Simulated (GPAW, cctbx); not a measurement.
# Bonding in Ag3SI as X-rays see it

Aim: compute the bonding part of the density of Ag3SI, find which reflections carry it, and see how it biases an ordinary refinement.

The structure was built from the perovskite structure type, with a starting volume within about 10 % of a database entry's, and then relaxed; it need not be the stable form. All numbers below are calculated.

## 1. Find the equilibrium geometry

The density hangs on the geometry, so cell and atoms are relaxed first, with the symmetry held. The cutoff is set higher than for the density because stress converges slowly with plane waves.

Settings: GPAW 26.7.0, PBE, 570 eV, 3×3×3 k-points, Fermi–Dirac width 0.05 eV, BFGS to 0.03 eV/Å.

```text
cell
1.0
     5.035007898    0.000000000    0.000000000
     0.000000000    5.035007898    0.000000000
     0.000000000    0.000000000    5.035007898
I S Ag
1 1 3
Direct
0.000000000 0.000000000 0.000000000
0.500000000 0.500000000 0.500000000
0.000000000 0.500000000 0.500000000
0.500000000 0.000000000 0.500000000
0.500000000 0.500000000 0.000000000
```

```console
$ OMP_NUM_THREADS=1 mpirun -n 4 gpaw python run.py > gpaw.log
```

```text
BFGS:    0      -14.372794        0.174421
BFGS:    1      -14.374046        0.164561
BFGS:    2      -14.383769        0.004327
cell  4.9908 4.9908 4.9908  90.00 90.00 90.00
volume 124.313 A^3, largest force 0.000 eV/A, largest stress 0.03 GPa
```

After 2 steps the volume has changed by -2.6 % and the energy by -0.011 eV; the largest stress left is 0.03 GPa. It took 15 s on 4 cores of Arm Neoverse V2 (shared host), peak memory 0.89 GiB.

Relaxed structure: Pm-3m (no. 221), a = 4.9908 Å, b = 4.9908 Å, c = 4.9908 Å, α = 90.00°, β = 90.00°, γ = 90.00°.

| atom | mult. | x | y | z |
| --- | --- | --- | --- | --- |
| I1 | 1 | 0 | 0 | 0 |
| Ag1 | 3 | 0 | 1/2 | 1/2 |
| S1 | 1 | 1/2 | 1/2 | 1/2 |

## 2. Density and charge transfer

X-rays see the whole electron density, so the PAW density is rebuilt with its core regions. Subtracting spherical free atoms from the same code cancels the cores and leaves the deformation density Δρ, the part due to bonding.

Settings: PBE, 450 eV, 4×4×4 k-points, Fermi–Dirac width 0.05 eV; primitive cell of 5 atoms.

```console
$ OMP_NUM_THREADS=1 mpirun -n 4 gpaw python run.py > gpaw.log
```

```text
|iter:   1|       0s |  -14.920501 | -0.41 |       |
|iter:   2|       0s |  -14.836607 | -2.22 | -1.51 |
|iter:   3|       1s |  -14.969014 | -1.29 | -1.54 |
...
|iter:   7|       3s |  -14.333626c| -5.23 | -2.91 |
|iter:   8|       3s |  -14.333634c| -6.66 | -3.72 |
|iter:   9|       4s |  -14.333635c| -7.53c| -4.23c|
```

```text
grid (50, 50, 50)  electrons 210.000  moved by bonding 0.680 e
deformation density beyond 0.5 A of the nuclei: max 0.069, min -0.120 e/A^3
atom        x       y       z   Voronoi charge  moment
I 1    0.0000  0.0000  0.0000     -0.200       0.00
Ag2    0.0000  0.5000  0.5000      0.176       0.00
Ag3    0.5000  0.0000  0.5000      0.176       0.00
Ag4    0.5000  0.5000  0.0000      0.176       0.00
S 5    0.5000  0.5000  0.5000     -0.329       0.00
mean inner potential of superposed free atoms 16.057 V
total magnetic moment 0.000 muB
```

Deformation density in a plane through the shortest contact of the Ag atom at the origin, in 0.01 e/Å³ (clipped at ±99); x from -1.6 to 4.1 Å, y from 2.4 down to -2.4 Å:

```text
  0   1   1   1   1   1   1   1   1   0   0   0   0   0   1   1
  0   0   1   1   1   1   1   0   0   0   0   0   0   0   0   1
  0   0   0   0   0   0   0   0   0   0   1   1   1   0   0   0
  1   0  -1  -1   0   0  -1   0   1   1   2   3   2   1   0   0
  2   1  -1  -3  -1  -2  -3   0   2   2   2   2   2   2   1  -1
  5   3  -6  -2   .   3  -8   0   5   2  -3   .  -1   4   3  -5
  6   4 -10   6   .   . -11  -1   7   3   .   .  -2   6   5  -8
  5   3  -6  -2   .   3  -8   0   5   2  -3   .  -1   4   3  -5
  2   1  -1  -3  -1  -2  -3   0   2   2   2   2   2   2   1  -1
  1   0  -1  -1   0   0  -1   0   1   1   2   3   2   1   0   0
  0   0   0   0   0   0   0   0   0   0   1   1   1   0   0   0
  0   0   1   1   1   1   1   0   0   0   0   0   0   0   0   1
  0   1   1   1   1   1   1   1   1   0   0   0   0   0   1   1
```

Atoms in or within 0.15 Å of the plane: Ag (0.0, 0.0), S (2.5, 0.0) Å. Dots mark points within about 0.45 Å of a nucleus; large values next to them are atomic features.

S gains most (-0.33 e) and Ag loses most (+0.18 e), which isn't the order of electronegativity: valence and coordination count too, and Voronoi cells cut space at the midplane whatever the atoms' sizes. Such charges fall far short of formal ones, since overlapping free atoms already put density on their neighbours. Along the shortest contact from the Ag atom at the map's origin, Ag–S at 2.50 Å, Δρ is +0.04 e/Å³ at the midpoint and highest, +0.07, 1.50 Å from Ag (points within 0.5 Å of a nucleus left out): little piles up between the atoms. Point values carry grid noise of about 0.01 e/Å³. The run needed 9 iterations, 8.2 s.

## 3. Structure factors

The Fourier components of Δρ, added to those of the free atoms, give the static X-ray structure factors; the Mott–Bethe relation turns them into the Fourier components V of the potential that fast electrons feel.

```text
static structure factors of the conventional cell: F in electrons, V (Mott-Bethe) in volts
   h  k  l      d  |F| table  |F| free   |F| DFT   change   |V| free  |V| DFT  change %
   0  1  0  4.9908     8.997     8.976     8.959   -0.017     0.941    0.956      1.7
   0  1  1  3.5290    17.485    17.561    17.842    0.281     2.038    1.910     -6.3
   1  1  1  2.8814   151.487   151.300   151.014   -0.287     8.174    8.261      1.1
   0  2  0  2.4954   167.811   167.640   167.487   -0.153     9.726    9.761      0.4
   0  2  1  2.2320     6.373     6.294     6.304    0.010     0.681    0.679     -0.3
   1  2  1  2.0375    14.156    14.263    14.236   -0.027     1.184    1.188      0.4
   0  2  2  1.7645   146.762   146.661   146.589   -0.072     7.271    7.280      0.1
   1  2  2  1.6636     4.770     4.747     4.721   -0.027     0.536    0.539      0.5
   0  3  0  1.6636     4.770     4.747     4.614   -0.134     0.536    0.550      2.5
   0  3  1  1.5782    13.098    13.129    13.000   -0.129     0.815    0.827      1.5
   1  3  1  1.5048   118.826   118.765   118.876    0.111     4.946    4.936     -0.2
   2  2  2  1.4407   132.994   132.967   132.974    0.007     5.896    5.895     -0.0
   0  3  2  1.3842     3.862     3.883     3.804   -0.079     0.432    0.438      1.3
   1  3  2  1.3338    12.494    12.466    12.396   -0.070     0.625    0.630      0.7
```

The largest X-ray change is -0.29 e on 111, 0.2 % of |F|. For electrons V goes as (Z − F)/g², so a change of F counts against Z − F, which is small at low angle and wherever the atoms' terms cancel: |V| of 011 moves by -6.3 % (2.04 to 1.91 V) against +1.6 % in |F|. The tabulated Hartree–Fock atoms differ from the free DFT atoms by up to 0.19 e, so the choice of reference atom matters too.

## 4. Which functional?

The same geometry is run with other functionals, to see whether the bonding signal is larger than the spread between approximations. Free atoms are LDA for LDA and PBE otherwise. Any other changed setting is in the row's label.

```csv
run,ΔF 111 (e),ΔF 011 (e),ΔF 020 (e),q(S) (e),moved (e),time
PBE,-0.287,+0.281,-0.153,-0.329,0.680,8.2 s
LDA,-0.307,+0.243,-0.193,-0.295,0.638,7.9 s
RPBE,-0.253,+0.299,-0.114,-0.346,0.751,8.5 s
```

At the base's settings ΔF(111) spans -0.307 to -0.253 e, a spread of 19 % of the PBE value; over the three listed reflections the spread is at most 52 %, so the sign holds and the size hangs on the functional. Times are from shared hosts.

## 5. What a spherical-atom refinement makes of it

Routine crystallography fits spherical atoms. To see the bias, intensities are simulated from tabulated atoms plus the DFT change ΔF, so that bonding alone can misfit (8216 reflections of the full sphere, merged to the counts below, to 0.4 Å, 1.5 % proportional noise plus counting noise, assumed isotropic U as listed, Δρ smeared by the mean U) and refined with cctbx over different ranges.

```csv
range,data,R1,GooF,U I1 (true 0.0041),U Ag1 (true 0.0042),U S1 (true 0.0062),largest shift (Å),"Δρ max, min (e/Å³)"
all data,254,0.0034,1.03,0.0041,0.0042,0.0062,0.0000,"0.46, -0.33"
"low resolution, d > 0.84",39,0.0027,1.24,0.0042,0.0042,0.0064,0.0000,"0.16, -0.11"
"high order, d < 0.75",203,0.0039,1.00,0.0041,0.0042,0.0062,0.0000,"0.30, -0.29"
"occupancies free, d > 0.7",60,0.0028,1.09,0.0041,0.0042,0.0061,0.0000,"0.22, -0.15"
```

With all data GooF is 1.03, so at this noise the bonding hardly shows; the top residual peak lies 2.50 Å from Ag and 2.50 Å from Ag. No U is off by more than 3 s.u. at low resolution. Symmetry fixes every coordinate, so the shifts are zero by construction. With I1 held at 1 and the scale free, the other occupancies refine to Ag1 1.001(0.001) and S1 0.995(0.004), within three s.u. of full.

## 6. Answer

Bonding moves 0.68 e in the primitive cell of Ag3SI and changes the structure factors of the conventional cell in the table above by at most 0.29 e (111, 0.2 %), and among reflections above 2 % of the strongest by up to 2.8 % (030). The shortest bond, Ag–S, has Δρ = +0.04 e/Å³ at its midpoint. At the base's settings ΔF(111) spans -0.307 to -0.253 e, a spread of 19 % of the PBE value; over the three listed reflections the spread is at most 52 %, so the sign holds and the size hangs on the functional. With all data GooF is 1.03, so at this noise the bonding hardly shows. Limits: static density, frozen cores, no spin–orbit coupling.

[Outputs are excerpts: Python notices, other lines and further rows are left out; steps that failed or that the build refused (PBEsol, TPSS) are not shown.]

[Logs are printed without paths, hosts, clocks, repeated set-up lines and the standing remarks that a program may print on its own settings, such as how far it seeks lower states.]
